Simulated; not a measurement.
**Simulated STM of Ni monolayer on Fe(100), started ferromagnetic**

Wanted: filled- and empty-state images of Ni monolayer on Fe(100), started ferromagnetic.

Calculated with an electronic-structure code; plane-wave DFT, PBE, built-in PAW, in the first sound run; inputs show where later runs differ.

## 1. The starting structure

The cell holds 12 atoms: 10 Fe and 2 Ni. Cell: a = 4.059 Å, b = 4.059 Å, c = 24.123 Å, α = 90.0°, β = 90.0°, γ = 90.0°. Vacuum lies along c.

## 2. Relaxation

The structure is relaxed first, because levels and dipoles at a surface follow the positions of the outer atoms.

Input file input.yaml:

```yaml
crystal:
  lattice:
    - [4.058792924, 0.0, 0.0]
    - [0.0, 4.058792924, 0.0]
    - [0.0, 0.0, 24.1228181818]
  atoms:
    - { symbol: Fe, position: [0.0, 0.5, 0.3523634733], spin: 2.5 }
    - { symbol: Fe, position: [0.5, 0.0, 0.3523634733], spin: 2.5 }
    - { symbol: Fe, position: [0.0, 0.0, 0.4118507185], spin: 2.5 }
    - { symbol: Fe, position: [0.5, 0.5, 0.4118507185], spin: 2.5 }
    - { symbol: Fe, position: [0.0, 0.5, 0.4713379637], spin: 2.5 }
    - { symbol: Fe, position: [0.5, 0.0, 0.4713379637], spin: 2.5 }
    - { symbol: Fe, position: [0.0, 0.0, 0.5308252089], spin: 2.5 }
    - { symbol: Fe, position: [0.5, 0.5, 0.5308252089], spin: 2.5 }
    - { symbol: Fe, position: [0.0, 0.5, 0.5903124541], spin: 2.5 }
    - { symbol: Fe, position: [0.5, 0.0, 0.5903124541], spin: 2.5 }
    - { symbol: Ni, position: [0.0, 0.0, 0.6476365267], spin: 3.0 }
    - { symbol: Ni, position: [0.5, 0.5, 0.6476365267], spin: 3.0 }
magnetization:
  spin_polarized: true
kpoints:
  mp_grid: { grid: [7, 7, 1] }
hamiltonian:
  xc: pbe
scf:
  occupations: { method: fermi_dirac, width: 0.1 }
  convergence: { dr2_threshold: 1.0e-08 }
efield:
  axis: 3
  dipole_correction: true
  ramp_position: 0.97
  ramp_width: 0.06
relax:
  f_tol: 0.015
  max_steps: 90
  constraints: [{ sites: [0, 1, 2, 3] }]
output:
  write_potential: true
  write_density: true
  volumetric_format: npy
```

Started as:

```console
$ dft run input.yaml --threads 4 --pin off --max-ram 12288MiB --backend cpu --events-out ev --progress --plain --runs-dir out
```

Numbers of over 12 decimals in the logs are rounded to 6 here.

What it wrote:

```text
Warning: where an SCF of this run starts from atoms to list the orders of its open shells, Ni (sites 10, 11, from 0) starts with 2.00 μB on its 3d shell, in the place of the 3.00 μB that the deck gives it: its open shells can hold no more by Hund's first rule. To start from spheres of the given moment, type scf.initial_density.shell_occupations: []
Engine: dft, aarch64-unknown-linux-gnu
Pseudopotentials: kind: paw
Pseudopotential: Fe, paw, valence charge 16, recommended cutoff 420 eV (normal), Fe.paw
Pseudopotential: Ni, paw, valence charge 18, recommended cutoff 420 eV (normal), Ni.paw
Functional definition: PBE
  parameter kappa = 0.804
  parameter beta = 0.066725
  exchange = pbe_x(kappa = kappa, mu = beta*pi^2/3)
  correlation = pbe_c(beta = beta)
Crystal: 12 atoms, lattice volume = 397.394 Å³
Basis set: ecut = 420 eV, 7809 PW (Γ), exchange–correlation on 60×60×324 points (8 copies of the dense FFT grid, shifted against one another)
Bands: 137, of which v1, the nominal top of the filled ones, is band 98 counted from 1 (97 counted from 0)
Symmetry: 16 space group operations
k-points: 10 of 49
Non-local potential: Fe, projectors of the file, l = 0: 3, l = 1: 2, l = 2: 3, l = 3: 1
Non-local potential: Ni, projectors of the file, l = 0: 3, l = 1: 2, l = 2: 3, l = 3: 1
PAW form: soft (Blöchl's): semilocal exchange-correlation on the pseudo side does not see the compensation charge
PAW one-centre angular grid: Fe, 590 points (default); XC on 64 Gauss nodes
PAW one-centre angular grid: Ni, 590 points (default); XC on 64 Gauss nodes
Initial density: superposition of atomic densities (neutral atoms: chi_scale 0, normalization atom)
Starting moments: Σ|m| = 31 μB on 12 of 12 sites
Initial wavefunctions: pseudopotential atomic-orbital guess
Functional: x = pbe(κ = 0.804, μ = 0.219515), c = pbe(β = 0.066725)
SCF iter   1: F=—  HF=-56476.611540 eV  |F-HF|=—  |Δ(HF+E_count)|=         —  Δρ=4.31e-2 (↑2.11e-2 ↓4.31e-2)  dr2=3.63e1  dr2_m=1.95e0  M=27.714 μB ∫|m|=28.146 μB  β_m=1.00  ethr=3.10e-3  p=-0.000 e·Å  D=-5.02e-7 V/Å  ΔV_dip=0.00 eV  dr2_dipole=4.79e-1  V_vac-E_F(+/−)=7.33/7.33 eV  ⟨swp⟩=9.6  Hψ=13669  notcnv=0  defer=106
Mixer restart at iter 1: flushing history
efield: sawtooth ramp at fractional position 0.9700 (set: `efield.ramp_position`, or a place that a band, a saddle search or an elastic batch's reference lends), width 0.0600; the density the first Hamiltonian is built on has a dipole p = -0.000 e·Å; the dipole correction subtracts the counter field D = -5.02e-7 V/Å, which shifts the + side's vacuum level by +0.00 eV against the − side's; the planar-averaged density in the ramp window peaks in size at 8.7e-6 e/Å³
preconditioner: auto → LDOS  [metal: Δε(μ)=0.009 eV  Ē_g=7.098 eV  σ=0.100 eV  W_gap=0.02  n_scr=114 (ndim 8)  ℏωp=18.6 eV  f_vac=0.570  D(μ)=14.60/eV (n_scr^D=122)]
spin=Collinear: LDOS preconditioning applied to the charge; magnetization (m = ρ↑ − ρ↓) channel mixes plain (no charge-response kernel on spin).
SCF iter   2: F=—  HF=-56472.587247 eV  |F-HF|=—  |Δ(HF+E_count)|=    4.02e0  Δρ=1.65e-2 (↑1.65e-2 ↓1.14e-2)  dr2=6.33e0  dr2_m=4.14e-1  M=27.657 μB ∫|m|=28.806 μB  β_m=0.36  ethr=3.10e-3  p=0.005 e·Å  D=2.05e-3 V/Å  ΔV_dip=-0.05 eV  dr2_dipole=5.79e-3  V_vac-E_F(+/−)=5.86/5.91 eV  ⟨swp⟩=2.7  Hψ=4709  notcnv=0  defer=292
density mixer auto → msr1: a metal under ldos (density of states about μ 2.70 of a free-electron gas's, 114 screened modes)
SCF iter   3: F=—  HF=-56476.179795 eV  |F-HF|=—  |Δ(HF+E_count)|=    3.59e0  Δρ=9.93e-3 (↑8.56e-3 ↓9.93e-3)  dr2=6.67e-1  dr2_m=2.45e-1  M=27.380 μB ∫|m|=28.773 μB  β_m=0.47  ethr=3.10e-3  p=-0.009 e·Å  D=-4.11e-3 V/Å  ΔV_dip=0.10 eV  dr2_dipole=1.01e-1  V_vac-E_F(+/−)=4.96/4.86 eV  ⟨swp⟩=2.5  Hψ=3752  notcnv=0  defer=297
SCF iter   4: F=—  HF=-56478.606757 eV  |F-HF|=—  |Δ(HF+E_count)|=    2.43e0  Δρ=1.12e-2 (↑5.86e-3 ↓1.12e-2)  dr2=5.72e-1  dr2_m=2.36e-1  M=27.369 μB ∫|m|=28.840 μB  β_m=0.73  ethr=3.40e-4  p=-0.023 e·Å  D=-1.05e-2 V/Å  ΔV_dip=0.25 eV  dr2_dipole=1.83e-1  V_vac-E_F(+/−)=4.51/4.26 eV  ⟨swp⟩=2.3  Hψ=4196  notcnv=0  defer=297
SCF iter   5: F=—  HF=-56479.613277 eV  |F-HF|=—  |Δ(HF+E_count)|=    1.01e0  Δρ=4.55e-3 (↑4.55e-3 ↓2.69e-3)  dr2=1.24e-1  dr2_m=3.09e-2  M=27.636 μB ∫|m|=28.994 μB  β_m=0.77  ethr=2.92e-4  p=-0.043 e·Å  D=-1.96e-2 V/Å  ΔV_dip=0.47 eV  dr2_dipole=1.12e-2  V_vac-E_F(+/−)=4.53/4.06 eV  ⟨swp⟩=2.9  Hψ=5106  notcnv=0  defer=282
SCF iter   6: F=—  HF=-56479.649539 eV  |F-HF|=—  |Δ(HF+E_count)|=         —  Δρ=3.81e-3 (↑3.49e-3 ↓3.81e-3)  dr2=1.19e-1  dr2_m=2.09e-2  M=27.762 μB ∫|m|=29.102 μB  β_m=0.77  ethr=6.35e-5  p=-0.051 e·Å  D=-2.33e-2 V/Å  ΔV_dip=0.56 eV  dr2_dipole=1.22e-2  V_vac-E_F(+/−)=4.48/3.92 eV  ⟨swp⟩=2.2  Hψ=5176  notcnv=0  defer=277
SCF iter   7: F=—  HF=-56479.657748 eV  |F-HF|=—  |Δ(HF+E_count)|=   8.21e-3  Δρ=3.30e-3 (↑3.30e-3 ↓2.96e-3)  dr2=8.90e-2  dr2_m=6.64e-3  M=27.824 μB ∫|m|=29.187 μB  β_m=0.59  ethr=6.07e-5  p=-0.048 e·Å  D=-2.17e-2 V/Å  ΔV_dip=0.52 eV  dr2_dipole=1.75e-3  V_vac-E_F(+/−)=4.38/3.85 eV  ⟨swp⟩=2.2  Hψ=5151  notcnv=0  defer=281
SCF iter   8: F=—  HF=-56479.635358 eV  |F-HF|=—  |Δ(HF+E_count)|=   2.24e-2  Δρ=8.23e-4 (↑8.23e-4 ↓7.10e-4)  dr2=5.25e-3  dr2_m=5.96e-4  M=27.833 μB ∫|m|=29.189 μB  β_m=0.66  ethr=4.54e-5  p=-0.048 e·Å  D=-2.20e-2 V/Å  ΔV_dip=0.53 eV  dr2_dipole=1.49e-5  V_vac-E_F(+/−)=4.39/3.86 eV  ⟨swp⟩=2.0  Hψ=4352  notcnv=0  defer=281
SCF iter   9: F=—  HF=-56479.634682 eV  |F-HF|=—  |Δ(HF+E_count)|=   6.76e-4  Δρ=4.54e-4 (↑4.54e-4 ↓4.13e-4)  dr2=1.35e-3  dr2_m=2.37e-4  M=27.844 μB ∫|m|=29.197 μB  β_m=0.67  ethr=2.68e-6  p=-0.048 e·Å  D=-2.19e-2 V/Å  ΔV_dip=0.53 eV  dr2_dipole=4.35e-5  V_vac-E_F(+/−)=4.40/3.87 eV  ⟨swp⟩=3.5  Hψ=5948  notcnv=0  defer=281
SCF iter  10: F=—  HF=-56479.634773 eV  |F-HF|=—  |Δ(HF+E_count)|=   9.11e-5  Δρ=2.27e-4 (↑1.81e-4 ↓2.27e-4)  dr2=2.87e-4  dr2_m=4.61e-5  M=27.851 μB ∫|m|=29.200 μB  β_m=0.57  ethr=6.90e-7  p=-0.047 e·Å  D=-2.16e-2 V/Å  ΔV_dip=0.52 eV  dr2_dipole=1.24e-6  V_vac-E_F(+/−)=4.40/3.88 eV  ⟨swp⟩=2.0  Hψ=4456  notcnv=0  defer=281
SCF iter  11: F=—  HF=-56479.634695 eV  |F-HF|=—  |Δ(HF+E_count)|=   7.84e-5  Δρ=1.02e-4 (↑5.01e-5 ↓1.02e-4)  dr2=6.79e-5  dr2_m=1.17e-5  M=27.855 μB ∫|m|=29.205 μB  β_m=0.60  ethr=1.47e-7  p=-0.047 e·Å  D=-2.16e-2 V/Å  ΔV_dip=0.52 eV  dr2_dipole=1.25e-5  V_vac-E_F(+/−)=4.40/3.88 eV  ⟨swp⟩=2.1  Hψ=4337  notcnv=0  defer=281
[...]
SCF iter   3: F=—  HF=-56479.690897 eV  |F-HF|=—  |Δ(HF+E_count)|=   5.51e-6  Δρ=6.06e-5 (↑6.06e-5 ↓4.03e-5)  dr2=6.20e-5  dr2_m=3.36e-6  M=27.704 μB ∫|m|=29.024 μB  β_m=0.48  ethr=1.25e-7  p=-0.051 e·Å  D=-2.32e-2 V/Å  ΔV_dip=0.56 eV  dr2_dipole=2.16e-5  V_vac-E_F(+/−)=4.45/3.89 eV  ⟨swp⟩=1.2  Hψ=2744  notcnv=0  defer=293
SCF iter   4: F=—  HF=-56479.690904 eV  |F-HF|=—  |Δ(HF+E_count)|=   7.49e-6  Δρ=2.42e-5 (↑2.37e-5 ↓2.42e-5)  dr2=8.59e-6  dr2_m=1.40e-6  M=27.704 μB ∫|m|=29.025 μB  β_m=0.61  ethr=3.16e-8  p=-0.051 e·Å  D=-2.31e-2 V/Å  ΔV_dip=0.56 eV  dr2_dipole=6.71e-7  V_vac-E_F(+/−)=4.45/3.89 eV  ⟨swp⟩=2.0  Hψ=3621  notcnv=0  defer=293
SCF iter   5: F=—  HF=-56479.690909 eV  |F-HF|=—  |Δ(HF+E_count)|=   4.63e-6  Δρ=2.62e-5 (↑2.62e-5 ↓1.08e-5)  dr2=2.68e-6  dr2_m=8.32e-7  M=27.705 μB ∫|m|=29.026 μB  β_m=0.57  ethr=4.38e-9  p=-0.051 e·Å  D=-2.31e-2 V/Å  ΔV_dip=0.56 eV  dr2_dipole=3.47e-7  V_vac-E_F(+/−)=4.45/3.89 eV  ⟨swp⟩=2.1  Hψ=4149  notcnv=0  defer=293
SCF iter   6: F=—  HF=-56479.690909 eV  |F-HF|=—  |Δ(HF+E_count)|=   2.03e-7  Δρ=8.28e-6 (↑8.28e-6 ↓7.53e-6)  dr2=7.84e-7  dr2_m=1.19e-7  M=27.705 μB ∫|m|=29.026 μB  β_m=0.58  ethr=1.37e-9  p=-0.051 e·Å  D=-2.31e-2 V/Å  ΔV_dip=0.56 eV  dr2_dipole=3.44e-8  V_vac-E_F(+/−)=4.44/3.89 eV  ⟨swp⟩=2.6  Hψ=4223  notcnv=0  defer=292
SCF iter   7: F=—  HF=-56479.690909 eV  |F-HF|=—  |Δ(HF+E_count)|=   1.59e-7  Δρ=5.92e-6 (↑5.92e-6 ↓3.83e-6)  dr2=2.56e-7  dr2_m=6.78e-8  M=27.705 μB ∫|m|=29.026 μB  β_m=0.70  ethr=4.00e-10  p=-0.051 e·Å  D=-2.31e-2 V/Å  ΔV_dip=0.56 eV  dr2_dipole=9.03e-8  V_vac-E_F(+/−)=4.44/3.89 eV  ⟨swp⟩=2.2  Hψ=3705  notcnv=0  defer=292
SCF iter   8: F=—  HF=-56479.690909 eV  |F-HF|=—  |Δ(HF+E_count)|=   8.41e-8  Δρ=1.18e-6 (↑1.18e-6 ↓7.07e-7)  dr2=1.07e-8  dr2_m=1.54e-9  M=27.705 μB ∫|m|=29.026 μB  β_m=0.72  ethr=1.31e-10  p=-0.051 e·Å  D=-2.30e-2 V/Å  ΔV_dip=0.56 eV  dr2_dipole=8.95e-10  V_vac-E_F(+/−)=4.44/3.89 eV  ⟨swp⟩=2.0  Hψ=3521  notcnv=0  defer=292
SCF iter   9: F=—  HF=-56479.690909 eV  |F-HF|=—  |Δ(HF+E_count)|=   5.14e-9  Δρ=5.36e-7 (↑5.36e-7 ↓4.31e-7)  dr2=5.56e-9  dr2_m=1.92e-10  M=27.705 μB ∫|m|=29.026 μB  β_m=0.67  ethr=5.46e-12  p=-0.051 e·Å  D=-2.30e-2 V/Å  ΔV_dip=0.56 eV  dr2_dipole=1.94e-9  V_vac-E_F(+/−)=4.44/3.89 eV  ⟨swp⟩=3.1  Hψ=4972  notcnv=0  defer=292
SCF iter  10: F=—  HF=-56479.690909 eV  |F-HF|=—  |Δ(HF+E_count)|=   1.96e-9  Δρ=8.89e-7 (↑4.79e-7 ↓8.89e-7)  dr2=1.47e-8  dr2_m=6.43e-10  M=27.705 μB ∫|m|=29.026 μB  β_m=0.63  ethr=2.84e-12  p=-0.051 e·Å  D=-2.30e-2 V/Å  ΔV_dip=0.56 eV  dr2_dipole=5.95e-9  V_vac-E_F(+/−)=4.44/3.89 eV  ⟨swp⟩=2.2  Hψ=4451  notcnv=0  defer=292
SCF iter  11: F=-56479.690909 eV  HF=-56479.690909 eV  |F-HF|=2.69e-9  |Δ(HF+E_count)|=   1.51e-9  Δρ=4.19e-7 (↑1.62e-7 ↓4.19e-7)  dr2=2.00e-9  dr2_m=1.69e-10  M=27.705 μB ∫|m|=29.026 μB  ethr=2.84e-12  p=-0.051 e·Å  D=-2.30e-2 V/Å  ΔV_dip=0.56 eV  dr2_dipole=6.16e-10  V_vac-E_F(+/−)=4.44/3.89 eV  ⟨swp⟩=6.1  Hψ=14042  notcnv=0
SCF 4 converged in 11 iterations: F = -56479.690909 eV  dr2 = 2.00e-9
relax step   4: F+E_penalty+E_count = -56479.69090942 eV  Δ(F+E_penalty+E_count) = -6.916e-5 eV  max|allowed force component| = 1.323e-3 eV/Å  Δτ_max = 0.0047 Å  (11 SCF iters, accepted)
NSCF: frozen V_eff on 10 k-points
the band table was solved once a step of the walk had ended and its energy, with any forces and stress, was formed, with the checks that follow a solve (14030 applications of the Hamiltonian). They found nothing against the state; the energy, forces and stress were not computed again (output.eigenvalues in the input reference)
WARN: The output density's exchange-correlation potential varies sharply where the density is thin. Do not read a vacuum level from v_tot or v_xc, or from such a field of the output density. On a cell that repeats whose density bears no net charge and no dipole along the vacuum's axis use v_es (v_loc + v_h of the components); under efield.dipole_correction with no amplitude use v_es + v_field, which holds any externa [...]
SCF converged after 11 iterations
Magnetization: 27.7048 μB (111.8524 up, 84.1476 down)
Absolute magnetization: 29.0272 μB (∫|ρ↑−ρ↓|, with the PAW one-centre terms)
Spin contamination: 0.5043 ħ² per cell (⟨S²⟩ above its minimum at these occupations)
Per-site moments (μB) at R_I (Å): [(2.976497, 1.025266), (2.976497, 1.025266), (2.444656, 1.025266), (2.444656, 1.025266), (2.432663, 1.016547), (2.432663, 1.016547), (2.416961, 1.016547), (2.416961, 1.016547), (2.697391, 0.991207), (2.697391, 0.991207), (0.892658, 0.991207), (0.892658, 0.991207)]
Free energy (F): -56479.690909 eV
Harris-Foulkes:  -56479.690909 eV  (|F-HF|=2.69e-9)
Internal energy: -56479.258321 eV  (E = F + TS)
E sigma→0 (E₀):  -56479.474615 eV
Entropy (-TS):   -0.432588 eV (-36.049 meV/atom)
Fermi energy:    3.709902 eV
Dipole field:    D = -0.023014 V/Å  (p = -0.050542 e·Å, saw-weighted, corrected)
Work function:   Φ+ = 4.4427 eV   Φ− = 3.8876 eV
Levels:          The Fermi level and band energies are counted from a zero that moves with the ramp; work functions are not
--- Per-component energies (eV) ---
  E_band       = -5580.010158
  E_kinetic    = 4045.805186
  E_local      = -385128.496712  (includes V_loc(G=0)·N_el)
  E_nonlocal   = 3490.178762
  E_hartree    = 188902.554442
  E_xc         = -1333.632436
  E_vxc        = -1716.373674  (∫ρ·V_xc dr)
  E_paw        = -16944.859766  (= ΣΔE_a)
  E_vpaw       = -4076.525415  (= ΣTr[D̂ρ^β])
  E_aug_tail   = 0.008961  (compensation charges beyond the density's cutoff)
  E_efield     = 0.000582  (sawtooth field / dipole correction)
  E_vefield    = 0.290668  (∫n·V_field dr)
  E_ewald      = 150489.182659
  E_smearing   = -0.432588  (= −TS)
  E_closure    = 0.000000  (closes the sum)
  Σ components = -56479.690909   (vs F -56479.690909, Δ=0.00e0)
--- Forces (eV/Å), atoms counted from 1 ---
  atom   1  Fe    -0.00000000     0.00000000     0.41028372
  atom   2  Fe     0.00000000     0.00000000     0.41028372
  atom   3  Fe     0.00000000    -0.00000000    -0.41130780
  atom   4  Fe     0.00000000    -0.00000000    -0.41130780
  atom   5  Fe     0.00000000     0.00000000     0.00132348
  atom   6  Fe     0.00000000    -0.00000000     0.00132348
  atom   7  Fe    -0.00000000     0.00000000    -0.00022753
  atom   8  Fe    -0.00000000     0.00000000    -0.00022753
  atom   9  Fe     0.00000000     0.00000000    -0.00026498
  atom  10  Fe     0.00000000     0.00000000    -0.00026498
  atom  11  Ni     0.00000000     0.00000000     0.00018220
  atom  12  Ni    -0.00000000     0.00000000     0.00018220
  max |Σ_I F_I| component: 2.18e-5 eV/Å
--- Band table (eV; the first three rows and the last of 20) ---
  k-point 0 ↑: bands = [... 94 lower, 2.5030, 2.5279, 2.5279, 2.6150, 2.6220, 2.6720, 2.6913, 2.7204, ... 35 higher]
  k-point 1 ↑: bands = [... 94 lower, 2.3593, 2.3993, 2.5570, 2.5796, 2.6346, 2.6455, 2.6652, 2.7052, ... 35 higher]
  k-point 2 ↑: bands = [... 94 lower, 2.3852, 2.4130, 2.4164, 2.5120, 2.5802, 2.6020, 2.6025, 2.6273, ... 35 higher]
  k-point 9 ↓: bands = [... 94 lower, 4.5415, 4.5488, 4.7871, 4.9675, 5.0563, 5.1003, 5.1050, 5.1232, ... 35 higher]
--- Relaxed structure (4 steps of the walk, 4 accepted, 0 SCFs on fresh bases) ---
  F+E_penalty+E_count = -56479.69090942 eV   max|allowed force component| = 1.323e-3 eV/Å
  atoms:
    - { symbol: Fe, position: [0.0, 0.5, 0.352363] }
    - { symbol: Fe, position: [0.5, 0.0, 0.352363] }
    - { symbol: Fe, position: [0.0, 0.0, 0.4118507185] }
    - { symbol: Fe, position: [0.5, 0.5, 0.4118507185] }
    - { symbol: Fe, position: [0, 0.5, 0.471601] }
    - { symbol: Fe, position: [0.5, 0, 0.471601] }
    - { symbol: Fe, position: [0, 0, 0.529557] }
    - { symbol: Fe, position: [0.5, 0.5, 0.529557] }
    - { symbol: Fe, position: [0, 0.5, 0.589843] }
    - { symbol: Fe, position: [0.5, 0, 0.589843] }
    - { symbol: Ni, position: [0, 0, 0.643183] }
    - { symbol: Ni, position: [0.5, 0.5, 0.643183] }
```

Wall time 4.2 min (4 threads of Arm Neoverse V1, shared host); peak memory 1.7 GiB.

The steps of the relaxation:

```tsv
step	energy less that of the first step (eV)	largest force component (eV/Å)
1	0.0000	0.4981
2	-0.0373	0.3045
3	-0.0561	0.0182
4	-0.0562	0.0013
```

The run keeps the 16 symmetry operations that it works with, so distortions that break them were not tested.

The atoms that moved most (Å):

```tsv
atom	dx	dy	dz	length
Ni11	0.000	0.000	-0.107	0.107
Ni12	0.000	0.000	-0.107	0.107
Fe7	0.000	0.000	-0.031	0.031
Fe8	0.000	0.000	-0.031	0.031
Fe9	0.000	0.000	-0.011	0.011
Fe10	0.000	0.000	-0.011	0.011
Fe5	0.000	0.000	0.006	0.006
Fe6	0.000	0.000	0.006	0.006
```

Numbers from this step:

| Item | Value |
| --- | --- |
| energy at zero smearing | -56479.4746 eV |
| total moment | 27.70 μB |
| work function, upper face | 4.443 eV |
| work function, lower face | 3.888 eV |
| dipole along the normal | -0.05054 e·Å |
| step between the vacuum levels | 0.5552 eV |

Site moment by atom:

```tsv
atom	site moment (μB)
Fe1	2.98
Fe2	2.98
Fe3	2.44
Fe4	2.44
Fe5	2.43
Fe6	2.43
Fe7	2.42
Fe8	2.42
Fe9	2.70
Fe10	2.70
Ni11	0.89
Ni12	0.89
```

The relaxation took 4 steps and lowered the energy by 0.056 eV; the largest force on the free atoms ends at 0.0013 eV/Å.

The work function of the upper face is 4.44 eV.

(Continued in part 2 of 5.)

[Logs are printed without paths, hosts, clocks, repeated set-up lines and the standing remarks that a program may print on its own settings, such as how far it seeks lower states.]

[Hosts, paths, dates, database ids (printed as entryN), source tags and the programs' standing remarks are cut or masked in the printed files.]
